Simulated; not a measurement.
**Spin valve Ir(100) / 4 Fe(100) / 4 Ir(100) / 4 Fe(100) / Ir(100) and its spacer series**

How do magnetoresistance and coupling change with the spacer in Ir(100) / 4 Fe(100) / 4 Ir(100) / 4 Fe(100) / Ir(100)?

Main program and level: unnamed code; plane-wave DFT, PBE, PAW files, collinear spin; ballistic transport by layer matching (Landauer), zero bias; PAW set soft_1.

In doubt: warnings of the run leave room for a lower electronic state, so energies may not be the lowest and differences between runs may mislead.

## (1) Set-up

The cell holds 20 atoms: 12 Ir and 8 Fe. Cell: a = 2.715 Å, b = 2.715 Å, c = 35.819 Å, α = 90.0°, β = 90.0°, γ = 90.0°. It derives from Ir and Fe. Regions: lead, 8 atoms (8 Ir); films, 12 atoms (8 Fe and 4 Ir). The structure is stacked along c, and the current runs across the ab planes.

## (2) Parallel, 4-layer spacer

Two magnetic films with parallel starting moments sit in the lead. A narrow smearing and a dense mesh are used since the coupling energy is a small difference of large numbers. Energies from -0.27 to 0.27 eV in steps of 0.036 eV cover the slope of the Fermi function at 300 K, so the program can form a conductance.

Contents of input.yaml:

```yaml
crystal:
  lattice:
    - [2.7148657757, 0.0, 0.0]
    - [0.0, 2.7148657757, 0.0]
    - [0.0, 0.0, 35.8189972116]
  atoms:
    - { symbol: Ir, position: [0.0, 0.0, 0.0267972326] }
    - { symbol: Ir, position: [0.5, 0.5, 0.0803916978] }
    - { symbol: Ir, position: [0.0, 0.0, 0.133986163] }
    - { symbol: Ir, position: [0.5, 0.5, 0.1875806282] }
    - { symbol: Fe, position: [0.0, 0.0, 0.2366820119], spin: 3.0 }
    - { symbol: Fe, position: [0.5, 0.5, 0.2812903141], spin: 3.0 }
    - { symbol: Fe, position: [0.0, 0.0, 0.3258986163], spin: 3.0 }
    - { symbol: Fe, position: [0.5, 0.5, 0.3705069185], spin: 3.0 }
    - { symbol: Ir, position: [0.0, 0.0, 0.4196083022] }
    - { symbol: Ir, position: [0.5, 0.5, 0.4732027674] }
    - { symbol: Ir, position: [0.0, 0.0, 0.5267972326] }
    - { symbol: Ir, position: [0.5, 0.5, 0.5803916978] }
    - { symbol: Fe, position: [0.0, 0.0, 0.6294930815], spin: 3.0 }
    - { symbol: Fe, position: [0.5, 0.5, 0.6741013837], spin: 3.0 }
    - { symbol: Fe, position: [0.0, 0.0, 0.7187096859], spin: 3.0 }
    - { symbol: Fe, position: [0.5, 0.5, 0.7633179881], spin: 3.0 }
    - { symbol: Ir, position: [0.0, 0.0, 0.8124193718] }
    - { symbol: Ir, position: [0.5, 0.5, 0.866013837] }
    - { symbol: Ir, position: [0.0, 0.0, 0.9196083022] }
    - { symbol: Ir, position: [0.5, 0.5, 0.9732027674] }
magnetization:
  spin_polarized: true
kpoints:
  mp_grid: { grid: [15, 15, 1] }
hamiltonian:
  xc: pbe
  pseudopotentials: { kind: paw, paw: { folder: soft_1 } }
scf:
  occupations: { method: fermi_dirac, width: 0.05 }
output:
  transmission:
    leads: [[0, 1]]
    kmesh: [24, 24]
    e_range: [-0.27, 0.27]
    de: 0.036
  write_potential: true
  write_density: true
  volumetric_format: npy
```

The run is started by

```bash
$ dft run input.yaml --threads 8 --pin off --max-ram 15360MiB --backend cpu --events-out ev --progress --plain --runs-dir out
```

Numbers of over 12 decimals in the logs are rounded to 6 here.

Output:

```text
Engine: dft, x86_64-unknown-linux-gnu
Pseudopotentials: kind: paw
Pseudopotential: Ir, paw, valence charge 17, recommended cutoff 420 eV (normal), soft_1/Ir.paw
Pseudopotential: Fe, paw, valence charge 16, recommended cutoff 420 eV (normal), soft_1/Fe.paw
Functional definition: PBE
  parameter kappa = 0.804
  parameter beta = 0.066725
  exchange = pbe_x(kappa = kappa, mu = beta*pi^2/3)
  correlation = pbe_c(beta = beta)
Crystal: 20 atoms, lattice volume = 264.004 Å³
Basis set: ecut = 420 eV, 5259 PW (Γ)
Bands: 214, of which v1, the nominal top of the filled ones, is band 166 counted from 1 (165 counted from 0)
Symmetry: 16 space group operations
Space group: P4/nmm (ITA 129), of the structure as read, at distance tolerance 6.4e-5 Å
Magnetic group: BNS 129.411 (UNI 1071), of the structure as read, at distance tolerance 6.4e-5 Å
k-points: 36 of 225
Non-local potential: Ir, projectors of the file, l = 0: 3, l = 1: 2, l = 2: 2, l = 3: 1
Non-local potential: Fe, projectors of the file, l = 0: 3, l = 1: 2, l = 2: 3, l = 3: 1
PAW form: soft (Blöchl's): semilocal exchange-correlation on the pseudo side does not see the compensation charge
PAW one-centre angular grid: Ir, 590 points (default); XC on 64 Gauss nodes
PAW one-centre angular grid: Fe, 590 points (default); XC on 64 Gauss nodes
Initial density: superposition of atomic densities (chi_scale 0.1, normalization cell)
Starting moments: Σ|m| = 24 μB on 8 of 20 sites
Initial wavefunctions: pseudopotential atomic-orbital guess
Functional: x = pbe(κ = 0.804, μ = 0.219515), c = pbe(β = 0.066725)
SCF iter   1: F=—  HF=-179084.824581 eV  |F-HF|=—  |Δ(HF+E_count)|=         —  Δρ=4.58e-2 (↑4.58e-2 ↓3.81e-2)  dr2=1.50e2  dr2_m=1.39e0  M=19.177 μB ∫|m|=19.924 μB  β_m=0.30  ethr=3.10e-3  ⟨swp⟩=4.8  Hψ=47095  notcnv=0  defer=540
Mixer restart at iter 1: flushing history
preconditioner: auto → Kerker (q_TF=auto, 2.835 Å⁻¹)  [metal: Δε(μ)=0.002 eV  Ē_g=7.670 eV  σ=0.050 eV  W_gap=0.01  n_scr=108 (ndim 8)  ℏωp=30.0 eV  f_vac=0.000  D(μ)=18.34/eV (n_scr^D=224)]
spin=Collinear: Kerker preconditioning applied to the charge; magnetization (m = ρ↑ − ρ↓) channel mixes plain (no charge-response kernel on spin).
SCF iter   2: F=—  HF=-179083.133281 eV  |F-HF|=—  |Δ(HF+E_count)|=    1.69e0  Δρ=2.99e-2 (↑2.24e-2 ↓2.99e-2)  dr2=1.28e2  dr2_m=4.89e-1  M=19.280 μB ∫|m|=20.227 μB  β_m=0.50  ethr=3.10e-3  ⟨swp⟩=2.0  Hψ=19083  notcnv=0  defer=1756
SCF iter   3: F=—  HF=-179086.769806 eV  |F-HF|=—  |Δ(HF+E_count)|=    3.64e0  Δρ=1.40e-2 (↑1.40e-2 ↓1.19e-2)  dr2=4.65e1  dr2_m=1.34e-1  M=18.820 μB ∫|m|=20.143 μB  β_m=0.49  ethr=3.10e-3  ⟨swp⟩=2.5  Hψ=22290  notcnv=0  defer=1762
SCF iter   4: F=—  HF=-179085.674348 eV  |F-HF|=—  |Δ(HF+E_count)|=    1.10e0  Δρ=1.24e-2 (↑1.24e-2 ↓8.42e-3)  dr2=1.42e1  dr2_m=5.73e-2  M=18.921 μB ∫|m|=20.587 μB  β_m=0.55  ethr=3.10e-3  ⟨swp⟩=2.0  Hψ=19104  notcnv=0  defer=1717
SCF iter   5: F=—  HF=-179085.158369 eV  |F-HF|=—  |Δ(HF+E_count)|=   5.16e-1  Δρ=1.02e-2 (↑8.72e-3 ↓1.02e-2)  dr2=5.04e0  dr2_m=2.72e-2  M=18.919 μB ∫|m|=20.580 μB  β_m=0.56  ethr=3.10e-3  ⟨swp⟩=2.0  Hψ=16874  notcnv=0  defer=1714
SCF iter   6: F=—  HF=-179085.583611 eV  |F-HF|=—  |Δ(HF+E_count)|=   4.25e-1  Δρ=6.89e-3 (↑2.93e-3 ↓6.89e-3)  dr2=3.92e-1  dr2_m=1.69e-2  M=19.276 μB ∫|m|=20.849 μB  β_m=0.77  ethr=1.52e-3  ⟨swp⟩=2.0  Hψ=18895  notcnv=0  defer=1759
SCF iter   7: F=—  HF=-179085.708934 eV  |F-HF|=—  |Δ(HF+E_count)|=   1.25e-1  Δρ=4.33e-3 (↑4.33e-3 ↓3.02e-3)  dr2=5.74e-1  dr2_m=2.46e-3  M=19.461 μB ∫|m|=21.053 μB  β_m=0.77  ethr=1.18e-4  ⟨swp⟩=2.2  Hψ=21260  notcnv=0  defer=1764
SCF iter   8: F=—  HF=-179085.691694 eV  |F-HF|=—  |Δ(HF+E_count)|=   1.72e-2  Δρ=2.50e-3 (↑2.50e-3 ↓1.89e-3)  dr2=2.01e-1  dr2_m=1.10e-3  M=19.472 μB ∫|m|=21.048 μB  β_m=0.61  ethr=1.18e-4  ⟨swp⟩=2.1  Hψ=18954  notcnv=0  defer=1732
SCF iter   9: F=—  HF=-179085.687608 eV  |F-HF|=—  |Δ(HF+E_count)|=   4.09e-3  Δρ=4.65e-4 (↑4.15e-4 ↓4.65e-4)  dr2=1.27e-2  dr2_m=2.80e-5  M=19.429 μB ∫|m|=21.012 μB  β_m=0.80  ethr=6.06e-5  ⟨swp⟩=2.0  Hψ=16512  notcnv=0  defer=1732
[...]
SCF iter  11: F=—  HF=-179085.687664 eV  |F-HF|=—  |Δ(HF+E_count)|=   1.02e-4  Δρ=8.84e-5 (↑8.84e-5 ↓7.33e-5)  dr2=8.32e-5  dr2_m=7.19e-7  M=19.418 μB ∫|m|=21.005 μB  β_m=0.62  ethr=1.13e-6  ⟨swp⟩=1.0  Hψ=15409  notcnv=0  defer=1732
SCF iter  12: F=—  HF=-179085.687660 eV  |F-HF|=—  |Δ(HF+E_count)|=   4.04e-6  Δρ=4.88e-5 (↑3.06e-5 ↓4.88e-5)  dr2=6.84e-5  dr2_m=9.09e-7  M=19.417 μB ∫|m|=21.004 μB  β_m=0.70  ethr=2.50e-8  ⟨swp⟩=2.0  Hψ=19174  notcnv=0  defer=1732
SCF iter  13: F=—  HF=-179085.687663 eV  |F-HF|=—  |Δ(HF+E_count)|=   2.80e-6  Δρ=4.01e-5 (↑4.01e-5 ↓3.86e-5)  dr2=2.56e-5  dr2_m=1.62e-6  M=19.417 μB ∫|m|=21.004 μB  β_m=0.67  ethr=2.06e-8  ⟨swp⟩=1.5  Hψ=15849  notcnv=0  defer=1732
SCF iter  14: F=—  HF=-179085.687662 eV  |F-HF|=—  |Δ(HF+E_count)|=   6.61e-7  Δρ=2.31e-5 (↑2.31e-5 ↓2.12e-5)  dr2=1.38e-5  dr2_m=4.86e-8  M=19.417 μB ∫|m|=21.004 μB  β_m=0.59  ethr=7.71e-9  ⟨swp⟩=2.0  Hψ=19112  notcnv=0  defer=1732
SCF iter  15: F=—  HF=-179085.687662 eV  |F-HF|=—  |Δ(HF+E_count)|=   5.49e-7  Δρ=8.29e-6 (↑8.29e-6 ↓6.79e-6)  dr2=7.52e-6  dr2_m=7.07e-9  M=19.418 μB ∫|m|=21.004 μB  β_m=0.66  ethr=4.17e-9  ⟨swp⟩=1.0  Hψ=15408  notcnv=0  defer=1732
SCF iter  16: F=—  HF=-179085.687662 eV  |F-HF|=—  |Δ(HF+E_count)|=   6.13e-8  Δρ=6.13e-6 (↑6.13e-6 ↓3.54e-6)  dr2=9.22e-7  dr2_m=9.57e-9  M=19.417 μB ∫|m|=21.004 μB  β_m=0.58  ethr=2.27e-9  ⟨swp⟩=1.0  Hψ=15408  notcnv=0  defer=1732
SCF iter  17: F=—  HF=-179085.687662 eV  |F-HF|=—  |Δ(HF+E_count)|=   2.31e-8  Δρ=2.52e-6 (↑1.84e-6 ↓2.52e-6)  dr2=2.73e-7  dr2_m=5.05e-9  M=19.417 μB ∫|m|=21.004 μB  β_m=0.64  ethr=2.78e-10  ⟨swp⟩=1.1  Hψ=15419  notcnv=0  defer=1732
SCF iter  18: F=—  HF=-179085.687662 eV  |F-HF|=—  |Δ(HF+E_count)|=  5.24e-10  Δρ=2.00e-6 (↑2.00e-6 ↓1.95e-6)  dr2=2.04e-7  dr2_m=8.59e-10  M=19.417 μB ∫|m|=21.004 μB  β_m=0.59  ethr=8.22e-11  ⟨swp⟩=1.0  Hψ=15408  notcnv=0  defer=1732
SCF iter  19: F=—  HF=-179085.687662 eV  |F-HF|=—  |Δ(HF+E_count)|=  9.60e-10  Δρ=1.73e-6 (↑1.73e-6 ↓1.08e-6)  dr2=4.79e-8  dr2_m=5.32e-10  M=19.417 μB ∫|m|=21.004 μB  β_m=0.47  ethr=6.13e-11  ⟨swp⟩=2.0  Hψ=17822  notcnv=0  defer=1732
SCF iter  20: F=-179085.687662 eV  HF=-179085.687662 eV  |F-HF|=1.37e-8  |Δ(HF+E_count)|=  3.49e-10  Δρ=8.15e-7 (↑4.58e-7 ↓8.15e-7)  dr2=1.41e-8  dr2_m=2.23e-10  M=19.417 μB ∫|m|=21.004 μB  ethr=1.44e-11  ⟨swp⟩=7.9  Hψ=55152  notcnv=0
SCF 1 converged in 20 iterations: F = -179085.687662 eV  dr2 = 1.41e-8
  greatest PAW one-centre occupation: 1.001 electrons in one spin orbital (limit 2), on the Fe atom at site 14 (counted from 0), in its partial waves of l = 1
WARN: an SCF from antiferromagnetic starting moments (0.00, 0.00, 0.00, 0.00, -3.00, -3.00, -3.00, -3.00, 0.00, 0.00, 0.00, 0.00, 3.00, 3.00, 3.00, 3.00, 0.00, 0.00, 0.00, 0.00 Bohr magnetons, atom by atom) was not made, by what the run has read of turns of its moments that order reads lower: the deck asks for what bars it, or types moments that do (magnetization.spin_polarized, in the input reference, names some of  [...]
transmission: 1153 of 11466 steps passed
transmission: 2303 of 11466 steps passed
[...]
transmission: 11466 of 11466 steps passed
SCF converged after 20 iterations
Magnetization: 19.4174 μB (175.7087 up, 156.2913 down)
Absolute magnetization: 21.0161 μB (∫|ρ↑−ρ↓|, with the PAW one-centre terms)
Spin contamination: 1.1679 ħ² per cell (⟨S²⟩ above its minimum at these occupations)
Per-site moments (μB) at R_I (Å): [(-9.22120658174841e-5, 1.119882), (0.013198, 1.119882), (-0.068162, 1.119882), (0.080942, 1.073966), (2.367072, 1.030284), (2.526697, 1.030284), (2.522634, 1.030284), (2.352726, 1.030284), (0.085722, 1.073966), (-0.060620, 1.119882), (-0.060620, 1.119882), (0.085722, 1.073966), (2.352726, 1.030284), (2.522634, 1.030284), (2.526697, 1.030284), (2.367072, 1.030284), (0.080942, 1.073966), (-0.068162, 1.119882), (0.013198, 1.119882), (-9.221206581718447e-5, 1.119882)]
Free energy (F): -179085.687662 eV
Harris-Foulkes:  -179085.687662 eV  (|F-HF|=1.37e-8)
Internal energy: -179085.531367 eV  (E = F + TS)
E sigma→0 (E₀):  -179085.609514 eV
Entropy (-TS):   -0.156295 eV (-7.815 meV/atom)
Fermi energy:    22.911535 eV
--- Per-component energies (eV) ---
  E_band       = -2719.784699
  E_kinetic    = 9119.900619
  E_local      = -32611.320994  (includes V_loc(G=0)·N_el)
  E_nonlocal   = 4598.218571
  E_hartree    = 13180.006692
  E_xc         = -3649.713070
  E_vxc        = -4219.681961  (∫ρ·V_xc dr)
  E_paw        = -122237.662227  (= ΣΔE_a)
  E_vpaw       = -5966.909613  (= ΣTr[D̂ρ^β])
  E_aug_tail   = -0.004207  (compensation charges beyond the density's cutoff)
  E_ewald      = -47484.956751
  E_smearing   = -0.156295  (= −TS)
  E_closure    = -0.000000  (closes the sum)
  Σ components = -179085.687662   (vs F -179085.687662, Δ=0.00e0)
--- Band table (eV; the first three rows and the last of 72) ---
  k-point 0 ↑: bands = [... 162 lower, 21.7516, 21.7692, 21.7692, 21.8028, 22.0167, 22.0526, 22.2395, 22.2431, ... 44 higher]
  k-point 1 ↑: bands = [... 162 lower, 21.7065, 21.7445, 21.7746, 21.8392, 21.9889, 21.9926, 22.0175, 22.0983, ... 44 higher]
  k-point 2 ↑: bands = [... 162 lower, 21.5844, 21.6530, 21.7153, 21.7499, 21.8412, 21.8732, 21.8809, 22.0307, ... 44 higher]
  k-point 35 ↓: bands = [... 162 lower, 24.5561, 24.5621, 24.5756, 24.5831, 24.7333, 24.7861, 24.8169, 24.8171, ... 44 higher]
--- Transmission ---
  basis      : 69 plane waves across, 63 finite elements along
  points     : 91, standing for a mesh of 24 x 24
  filling    : by the input's occupations and mesh, since the crystals that have channels conduct as metals do. If one of these is a semiconductor, that mesh has misplaced its level
  energies   : 16 from -0.270000 to 0.270000 eV about the Fermi level, 0.036000 eV apart; the leads are filled to 0.000000 eV, and channels, transmission and decay are at 0.018000 eV
  crystal 0  : Ir1, at the sites [0, 1], period 1.9197 Å, over 15.36 Å; its Hamiltonian steps by up to 17.7 meV
    offset         : up to 0.0000 Å between an atom of the period and one for which it stands
    filled         : 18.3 meV over the level at which it is neutral
    channels       : 2.027778e0 up, 2.055556e0 down
    conductance    : 2.1334e15 S/m² at 300 K; may be off by some 0.0 % by where its bands' edges are placed, 7.6 % from the k-mesh, 0.3 % from the distance to neutral
    slowest decay  : 0.0207 /Å at (0.4583, 0.2917)
  junction   : crystal 0 to crystal 0, 0.70 to 34.60 Å
    transmission   : 6.731164e-1 up, 3.797376e-1 down
    conductance    : 5.4449e14 S/m² at 300 K (5.4291e14 on every other point, 5.4633e14 on every other energy)
    error estimate : 0.3 % from the energy spacing and 0.3 % from band edges of the leads and from resonances (wavevectors taken as independent; lower de), 7.9 % from the k-mesh, 22.1 % from the steps of its leads' Hamiltonians or their offsets (lay more layers), 0.4 % from the distance to neutral
    resistance     : 1.3223e-3 Ω µm² beyond half of each lead's own
```

Run time: 4.5 min. Hardware: 8 threads of Intel Xeon at 2.70GHz, shared host; peak memory 4.1 GiB.

In the SCF lines HF is the Harris–Foulkes energy and dr2 the Hartree energy of the density residual, in eV; the loop may stop once dr2 is under the threshold and the program's other checks hold. Hψ counts applications of the Hamiltonian.

This step gave:

| Property | Result |
| --- | --- |
| free energy | -179085.6877 eV |
| energy at zero smearing | -179085.6095 eV |
| Fermi energy | 22.91 eV |
| magnetization | 19.42 μB |
| absolute magnetization | 21.02 μB |
| cell area | 7.370 Å² |
| step of the lead's potential | 17.7 meV |
| ballistic conductance of the lead | 2.13e15 S/m² |
| estimated errors of the lead's conductance | 0, 7.6, 0.3 % (band edges, k-mesh, distance from neutral) |
| lead conductance per cell | 2.029 G₀ |
| conductance of the junction | 5.44e14 S/m² |
| junction conductance per cell | 0.5180 G₀ |
| estimated errors of the junction's conductance | 0.3, 0.3, 7.9, 22.1, 0.4 % (energy step, band edges, k-mesh, leads' steps, distance from neutral) |
| area resistance that the stack adds (contact term taken off, spin by spin) | 1.322 fΩ m² |

Per spin. Transmission, zone mean against energy, zero at the Fermi level:

```
energy (eV)   T up  T down
     -0.270  0.640   0.329
     -0.234  0.591   0.327
     -0.198  0.589   0.333
     -0.162  0.584   0.381
     -0.126  0.594   0.422
     -0.090  0.622   0.392
     -0.054  0.634   0.378
     -0.018  0.673   0.362
      0.018  0.673   0.380
      0.054  0.659   0.375
      0.090  0.597   0.385
      0.126  0.591   0.394
      0.162  0.582   0.400
      0.198  0.611   0.369
      0.234  0.631   0.383
      0.270  0.601   0.422
```

Per spin. Table of open channels, zone mean by energy, zero at the Fermi level:

```csv
energy (eV),lead up,lead down
-0.270,1.76,1.78
-0.234,1.78,1.78
-0.198,1.85,1.85
-0.162,1.88,1.88
-0.126,1.94,1.94
-0.090,1.97,1.97
-0.054,2.01,2.01
-0.018,2.06,2.03
0.018,2.03,2.06
0.054,1.99,1.99
0.090,2.03,2.03
0.126,2.03,2.03
0.162,2.03,2.03
0.198,2.16,2.19
0.234,2.15,2.15
0.270,2.09,2.09
```

Transmission over k1 and k2. At -0.0180 eV from the Fermi level (the log's summary may quote the solved energy on the other side of it), spin up.

Ten even steps from '0' (0.00) to '9' (2.05):
```
874380410000400001408347
944413440002020004431444
534045544444044444554043
781411000000000000011418
003512622430403422621530
044506654440404445660544
114402588440404488520441
000402489541514598420400
000404445742424754440400
000403444464246444430400
002400001247274210000420
040004445422922454440004
002400001247274210000420
000403444464246444430400
000404445742424754440400
000402489541514598420400
114402588440404488520441
044506654440404445660544
003512622430403422621530
781411000000000000011418
534045544444044444554043
944413440002020004431444
874380410000400001408347
889570010000000001007598
```
Columns: k1 (b1) from -0.5 to 0.458; rows upwards: k2 (b2) from -0.5 to 0.458.

Open channels over k1 and k2. At -0.0180 eV from the Fermi level (the log's summary may quote the solved energy on the other side of it), spin up.

Ten even steps from '_' (0.00) to '@' (4.00):
```
@@@@##++++__::::++++++++++++++++++::::__++++##@@
@@####++::::::::::++++++++++++++::::::::::++####
++++++::############@@++++++@@############::++++
++++::##::::::::::::##########::::::::::::##::++
____::##::::++++++++++++++++++++++++++::::##::__
__::::##::++++++++++++++++++++++++++++++::##::::
++::::##::++++++++++++++++++++++++++++++::##::::
++++::##::++++++++++++++++++++++++++++++::##::++
++++++##::++++++++++##########++++++++++::##++++
++++++@@##++++++++##############++++++++##@@++++
++++++++##++++++++####@@@@@@####++++++++##++++++
++++++++##++++++++####@@@@@@####++++++++##++++++
++++++++##++++++++####@@@@@@####++++++++##++++++
++++++@@##++++++++##############++++++++##@@++++
++++++##::++++++++++##########++++++++++::##++++
++++::##::++++++++++++++++++++++++++++++::##::++
++::::##::++++++++++++++++++++++++++++++::##::::
__::::##::++++++++++++++++++++++++++++++::##::::
____::##::::++++++++++++++++++++++++++::::##::__
++++::##::::::::::::##########::::::::::::##::++
++++++::############@@++++++@@############::++++
@@####++::::::::::++++++++++++++::::::::::++####
@@@@##++++__::::++++++++++++++++++::::__++++##@@
@@@@@@++++____++++++++++++++++++++++____++++@@@@
```
Columns: k1 (b1) from -0.5 to 0.458; rows upwards: k2 (b2) from -0.5 to 0.458.

The lead's potential steps by 18 meV from period to period, small in itself. The program estimates the junction's conductance to 7.9 % from the k-mesh, 0.4 % from the leads' distance from neutral and 22 % from their steps; more lead layers would test the latter.

By hand: 1/G − 1/G_lead = 1/0.5445 − 1/2.133 = 1.37 fΩ m² with G in 10¹⁵ S/m²; the program, which takes the two spins apart, gives 1.32.

(Continued in part 2 of 3.)

[Logs are printed without paths, hosts, clocks, repeated set-up lines and the standing remarks that a program may print on its own settings, such as how far it seeks lower states.]

[Hosts, paths, dates, database ids (printed as entryN), source tags and the programs' standing remarks are cut or masked in the printed files.]
